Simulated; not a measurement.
# Simulated STM of Fe(110)-(rectangular two-atom cell)-Br, longbridge site, part 2 of 3

What would an STM show on Fe(110)-(rectangular two-atom cell)-Br, longbridge site at several biases?

Plane-wave DFT, PBE, built-in PAW (the session's first sound run).

So far, work function, upper face (eV): step 2 (relaxing the slab) 4.21; step 3 (images and spectra) 4.19.

## (4) Another functional: hamiltonian.xc = "r2scan"

This step: plane-wave DFT, r2SCAN, built-in PAW; Tersoff-Hamann images, but for the change named below.

The geometry is kept and the functional is r2SCAN; other changes against the main runs: but for the change named below files and cutoff 420 → 500.

The input, input.yaml:

```yaml
crystal:
  lattice:
    - [4.058792924, 0.0, 0.0]
    - [0.0, 2.87, 0.0]
    - [0.0, 0.0, 25.2201347418]
  atoms:
    - { symbol: Fe, position: [0.0, 0.0, 0.3370322993], spin: 2.5 }
    - { symbol: Fe, position: [0.5, 0.5, 0.3370322993], spin: 2.5 }
    - { symbol: Fe, position: [0.0, 0.5, 0.4174996117], spin: 2.5 }
    - { symbol: Fe, position: [0.5, 0.0, 0.4174996117], spin: 2.5 }
    - { symbol: Fe, position: [0.0, 0.0, 0.4966331637], spin: 2.5 }
    - { symbol: Fe, position: [0.5, 0.5, 0.4972835876], spin: 2.5 }
    - { symbol: Fe, position: [0.0, 0.5, 0.5747668014], spin: 2.5 }
    - { symbol: Fe, position: [0.5, 0.0, 0.5770910656], spin: 2.5 }
    - { symbol: Br, position: [0.0, 0.0, 0.654163292] }
magnetization:
  spin_polarized: true
kpoints:
  mp_grid: { grid: [16, 20, 1] }
hamiltonian:
  xc: r2scan
scf:
  occupations: { method: fermi_dirac, width: 0.05 }
  convergence: { dr2_threshold: 1.0e-09 }
  n_extra_bands: 20
efield:
  axis: 3
  dipole_correction: true
  ramp_position: 0.97
  ramp_width: 0.06
output:
  band_densities: [{ e_range: [-0.7, 0] }, { e_range: [0, 0.7] }]
  write_potential: true
  write_density: true
  volumetric_format: npy
```

Run with:

```sh
> dft run input.yaml --threads 8 --pin off --max-ram 12288MiB --backend cpu --events-out ev --progress --plain --runs-dir out
```

The job ended after 16 min (8 threads of Arm Neoverse N1, shared host; peak memory 6.7 GiB; 2.1 h of CPU time).

Numbers from this step:

```yaml
energy_at_zero_smearing: -38678.0203 eV
total_moment: 22.07 μB
work_function_upper_face: 4.349 eV
work_function_lower_face: 4.885 eV
dipole_along_the_normal: 0.03450 e·Å
decay_constant_at_minus_0p7_v: 1.254 Å⁻¹
decay_constant_at_plus_0p7_v: 1.154 Å⁻¹
step_between_the_vacuum_levels: -0.5360 eV
```

Tip height over the top atom over a1 and a2. Constant current at the density 1.688e-05 e/Å^3, sample bias -0.7 V.

Values in Å, 12 rows by 16 columns, each cell a mean:
```
3.17 3.16 3.13 3.08 3.02 2.95 2.88 2.82 2.81 2.85 2.91 2.98 3.05 3.11 3.15 3.17
3.16 3.15 3.12 3.07 3.01 2.93 2.86 2.81 2.80 2.83 2.90 2.97 3.04 3.09 3.13 3.16
3.14 3.13 3.10 3.05 2.98 2.91 2.84 2.79 2.78 2.81 2.87 2.95 3.01 3.07 3.11 3.14
3.11 3.10 3.07 3.02 2.96 2.88 2.81 2.76 2.75 2.78 2.85 2.92 2.99 3.04 3.08 3.11
3.09 3.07 3.04 2.99 2.93 2.86 2.79 2.74 2.73 2.76 2.82 2.89 2.96 3.02 3.06 3.08
3.08 3.06 3.03 2.98 2.92 2.85 2.78 2.73 2.71 2.75 2.81 2.88 2.95 3.01 3.05 3.07
3.08 3.07 3.03 2.99 2.92 2.85 2.78 2.73 2.72 2.75 2.81 2.88 2.95 3.01 3.05 3.07
3.10 3.09 3.05 3.01 2.94 2.87 2.80 2.75 2.74 2.77 2.83 2.90 2.97 3.03 3.07 3.10
3.13 3.11 3.08 3.03 2.97 2.90 2.83 2.78 2.76 2.80 2.86 2.93 3.00 3.06 3.10 3.12
3.15 3.14 3.11 3.06 3.00 2.92 2.85 2.80 2.79 2.82 2.88 2.96 3.03 3.08 3.12 3.15
3.17 3.16 3.12 3.08 3.01 2.94 2.87 2.82 2.81 2.84 2.90 2.98 3.04 3.10 3.14 3.16
3.18 3.16 3.13 3.08 3.02 2.95 2.88 2.83 2.81 2.85 2.91 2.98 3.05 3.11 3.15 3.17
```
Columns: a1 from 0 to 0.967; rows upwards: a2 from 0 to 0.958.

Tip height over the top atom over a1 and a2. Constant current at the density 2.027e-05 e/Å^3, sample bias -0.7 V, tip polarisation 0.4 along the up spin.

Ten even steps from '_' (2.66 Å) to '@' (3.20 Å):
```
@@@@@@@@@@%%%%##**++====--::::..::::--====++**##%%%%@@@@@@@@
@@@@@@@@@@%%%%##**++====--::::..::::--====++**##%%%%@@@@@@@@
@@@@@@@@%%%%####**++==----::......::----==++**####%%%%@@@@@@
@@@@@@@@%%%%####**++==--::::......::::--==++**####%%%%@@@@@@
@@@@@@%%%%%%##****++==--::::......::::--==++****##%%%%%%@@@@
@@@@%%%%%%####**++====--::..........::--====++**####%%%%%%@@
%%%%%%%%####****++==--::::....__....::::--==++****####%%%%%%
%%%%%%%%####**++++==--::....______....::--==++++**####%%%%%%
%%%%%%####****++====--::..__________..::--====++****####%%%%
%%%%######****++==----::..__________..::----==++****######%%
##########****++==--::::..__________..::::--==++****########
##########**++++==--::::..__________..::::--==++++**########
##########****++==--::::..__________..::::--==++****########
%%%%######****++==----::..__________..::----==++****######%%
%%%%%%####****++====--::..__________..::--====++****####%%%%
%%%%%%%%####**++++==--::....______....::--==++++**####%%%%%%
%%%%%%%%####****++==--::::....__....::::--==++****####%%%%%%
@@@@%%%%%%####**++====--::..........::--====++**####%%%%%%@@
@@@@@@%%%%%%##****++==--::::......::::--==++****##%%%%%%@@@@
@@@@@@@@%%%%####**++==--::::......::::--==++**####%%%%@@@@@@
@@@@@@@@%%%%####**++==----::......::----==++**####%%%%@@@@@@
@@@@@@@@@@%%%%##**++====--::::..::::--====++**##%%%%@@@@@@@@
@@@@@@@@@@%%%%##**++====--::::..::::--====++**##%%%%@@@@@@@@
@@@@@@@@@@%%%%##**++====--::::::::::--====++**##%%%%@@@@@@@@
```
Columns: a1 from 0 to 0.967; rows upwards: a2 from 0 to 0.958.

Tip height over the top atom over a1 and a2. Constant current at the density 2.275e-05 e/Å^3, sample bias +0.7 V.

Ten even steps from '_' (2.80 Å) to '@' (3.15 Å):
```
@@@@@@@@@@%%####**++====--::::::::::--====++**####%%@@@@@@@@
@@@@@@@@%%%%####**++==----::::::::::----==++**####%%%%@@@@@@
@@@@@@@@%%%%##****++==----::::..::::----==++****##%%%%@@@@@@
@@@@@@%%%%####**++++==--::::......::::--==++++**####%%%%@@@@
%%%%%%%%%%####**++====--::..........::--====++**####%%%%%%%%
%%%%%%%%####**++++==--::::..........::::--==++++**####%%%%%%
%%%%######****++====--::......__......::--====++****######%%
########****++++==--::::....______....::::--==++++****######
######******++====--::....__________....::--====++******####
####******++++==----::....__________....::----==++++******##
**********++++==--::::..______________..::::--==++++********
********++++====--::::..______________..::::--====++++******
**********++++==--::::..______________..::::--==++++********
####******++++==----::....__________....::----==++++******##
######******++====--::....__________....::--====++******####
########****++++==--::::....______....::::--==++++****######
%%%%######****++====--::......__......::--====++****######%%
%%%%%%%%####**++++==--::::..........::::--==++++**####%%%%%%
%%%%%%%%%%####**++====--::..........::--====++**####%%%%%%%%
@@@@@@%%%%####**++++==--::::......::::--==++++**####%%%%@@@@
@@@@@@@@%%%%##****++==----::::..::::----==++****##%%%%@@@@@@
@@@@@@@@%%%%####**++==----::::::::::----==++**####%%%%@@@@@@
@@@@@@@@@@%%####**++====--::::::::::--====++**####%%@@@@@@@@
@@@@@@@@@@%%####**++====--::::::::::--====++**####%%@@@@@@@@
```
Columns: a1 from 0 to 0.967; rows upwards: a2 from 0 to 0.958.

Tip height over the top atom over a1 and a2. Constant current at the density 2.505e-05 e/Å^3, sample bias +0.7 V, tip polarisation 0.4 along the up spin.

Ten even steps from '0' (2.75 Å) to '9' (3.18 Å):
```
999998876544322222344567889999
999988776544322222344567788999
999988776543322222334567788999
999888766543221112234566788899
988887765443221112234456778888
888877665433211111233456677888
887776654432211011223445667778
777766554332110001123345566777
777666544322100000122344566677
776665543321100000112334556667
666665543321000000012334556666
666655443221000000012234455666
666665543321000000012334556666
776665543321100000112334556667
777666544322100000122344566677
777766554332110001123345566777
887776654432211011223445667778
888877665433211111233456677888
988887765443221112234456778888
999888766543221112234566788899
999988776543322222334567788999
999988776544322222344567788999
999998876544322222344567889999
999998876554322222345567889999
```
Columns: a1 from 0 to 0.967; rows upwards: a2 from 0 to 0.958.

Site moment by atom:

| atom | site moment (μB) |
| --- | --- |
| Fe1 | 2.97 |
| Fe2 | 2.96 |
| Fe3 | 2.78 |
| Fe4 | 2.80 |
| Fe5 | 2.75 |
| Fe6 | 2.80 |
| Fe7 | 2.81 |
| Fe8 | 2.98 |
| Br9 | 0.10 |

The work function comes to 4.35 eV, +0.15 eV from the first level.

## (5) Another functional: hamiltonian.xc = "rpbe"

This step: plane-wave DFT, RPBE, built-in PAW; Tersoff-Hamann images, but for the change named below.

The geometry is kept and the functional is RPBE; other changes against the main runs: but for the change named below files.

input.yaml: that of step 4 with these lines changed.

```diff
@@ -20,3 +20,3 @@
 hamiltonian:
-  xc: r2scan
+  xc: rpbe
 scf:
```

Elapsed: 5.9 min, on 8 threads; peak memory 5 GiB.

This step gave:

```
energy at zero smearing        : -38669.6815 eV
total moment                   : 20.53 μB
work function, upper face      : 4.090 eV
work function, lower face      : 4.560 eV
dipole along the normal        : 0.03023 e·Å
decay constant at -0.7 V       : 1.210 Å⁻¹
decay constant at +0.7 V       : 1.114 Å⁻¹
step between the vacuum levels : -0.4696 eV
```

Tip height over the top atom over a1 and a2. Constant current at the density 3.119e-05 e/Å^3, sample bias -0.7 V.

Ten even steps from '0' (2.69 Å) to '9' (3.18 Å):
```
999998876654322222345667889999
999998876554322222345567889999
999988776544322222344567788999
999888766543221112234566788899
998887765543211111234556778889
888877665433211011233456677888
888877655432110001123455677888
888776654432100000123445667788
877776654332100000123345667777
777776654322100000122345667777
877776654332100000123345667777
888776654432100000123445667788
888877655432110001123455677888
888877665433211011233456677888
998887765543211111234556778889
999888766543221112234566788899
999988776544322222344567788999
999998876554322222345567889999
999998876654322222345667889999
999998876654322222345667889999
```
Columns: a1 from 0 to 0.967; rows upwards: a2 from 0 to 0.95.

Tip height over the top atom over a1 and a2. Constant current at the density 3.756e-05 e/Å^3, sample bias -0.7 V, tip polarisation 0.4 along the up spin.

Ten even steps from '0' (2.63 Å) to '9' (3.20 Å):
```
999998876654322222345667889999
999998876554322222345567889999
999988776544322122344567788999
999888776543321112334567788899
998887765543211111234556778889
888887765433211011233456778888
888877665432110001123456677888
888777655432100000123455677788
887776654432100000123445667778
887776654332100000123345667778
887776654432100000123445667778
888777655432100000123455677788
888877665432110001123456677888
888887765433211011233456778888
998887765543211111234556778889
999888776543321112334567788899
999988776544322122344567788999
999998876554322222345567889999
999998876654322222345667889999
999998876654322222345667889999
```
Columns: a1 from 0 to 0.967; rows upwards: a2 from 0 to 0.95.

Tip height over the top atom over a1 and a2. Constant current at the density 6.502e-05 e/Å^3, sample bias +0.7 V.

Ten even steps from '0' (2.71 Å) to '9' (3.17 Å):
```
999998776543211111234567789999
999988776543211111234567788999
999988766543211111234566788999
999988765543211011234556788999
999887765432210001223456778899
999887765432110001123456778899
998887665432100000123456678889
888877665432100000123456677888
888877655432100000123455677888
888877655432100000123455677888
888877655432100000123455677888
888877665432100000123456677888
998887665432100000123456678889
999887765432110001123456778899
999887765432210001223456778899
999988765543211011234556788999
999988766543211111234566788999
999988776543211111234567788999
999998776543211111234567789999
999998776543211111234567789999
```
Columns: a1 from 0 to 0.967; rows upwards: a2 from 0 to 0.95.

Tip height over the top atom over a1 and a2. Constant current at the density 5.967e-05 e/Å^3, sample bias +0.7 V, tip polarisation 0.4 along the up spin.

Ten even steps from '_' (2.68 Å) to '@' (3.19 Å):
```
@@@@@@@@@@%%%%##**++==----::......::----==++**##%%%%@@@@@@@@
@@@@@@@@@@%%####**++==--::::......::::--==++**####%%@@@@@@@@
@@@@@@@@%%%%####**++==--::::......::::--==++**####%%%%@@@@@@
@@@@@@%%%%%%##****++==--::..........::--==++****##%%%%%%@@@@
@@@@%%%%%%####**++====--::....__....::--====++**####%%%%%%@@
%%%%%%%%%%##****++==--::::..______..::::--==++****##%%%%%%%%
%%%%%%%%####**++++==--::....______....::--==++++**####%%%%%%
%%%%%%######**++====--::..__________..::--====++**######%%%%
%%%%%%####****++==----::..__________..::----==++****####%%%%
%%%%######****++==--::::..__________..::::--==++****######%%
%%%%%%####****++==----::..__________..::----==++****####%%%%
%%%%%%######**++====--::..__________..::--====++**######%%%%
%%%%%%%%####**++++==--::....______....::--==++++**####%%%%%%
%%%%%%%%%%##****++==--::::..______..::::--==++****##%%%%%%%%
@@@@%%%%%%####**++====--::....__....::--====++**####%%%%%%@@
@@@@@@%%%%%%##****++==--::..........::--==++****##%%%%%%@@@@
@@@@@@@@%%%%####**++==--::::......::::--==++**####%%%%@@@@@@
@@@@@@@@@@%%####**++==--::::......::::--==++**####%%@@@@@@@@
@@@@@@@@@@%%%%##**++==----::......::----==++**##%%%%@@@@@@@@
@@@@@@@@@@%%%%##**++==----::......::----==++**##%%%%@@@@@@@@
```
Columns: a1 from 0 to 0.967; rows upwards: a2 from 0 to 0.95.

Site moment by atom:

| atom | site moment (μB) |
| --- | --- |
| Fe1 | 2.72 |
| Fe2 | 2.71 |
| Fe3 | 2.46 |
| Fe4 | 2.51 |
| Fe5 | 2.38 |
| Fe6 | 2.50 |
| Fe7 | 2.49 |
| Fe8 | 2.82 |
| Br9 | 0.08 |

The work function comes to 4.09 eV, -0.10 eV from the first level.

(Part 2 of 3 ends here.)

[Logs are printed without paths, hosts, clocks, repeated set-up lines and the standing remarks that a program may print on its own settings, such as how far it seeks lower states.]

[Hosts, paths, dates, database ids (printed as entryN), source tags and the programs' standing remarks are cut or masked in the printed files.]
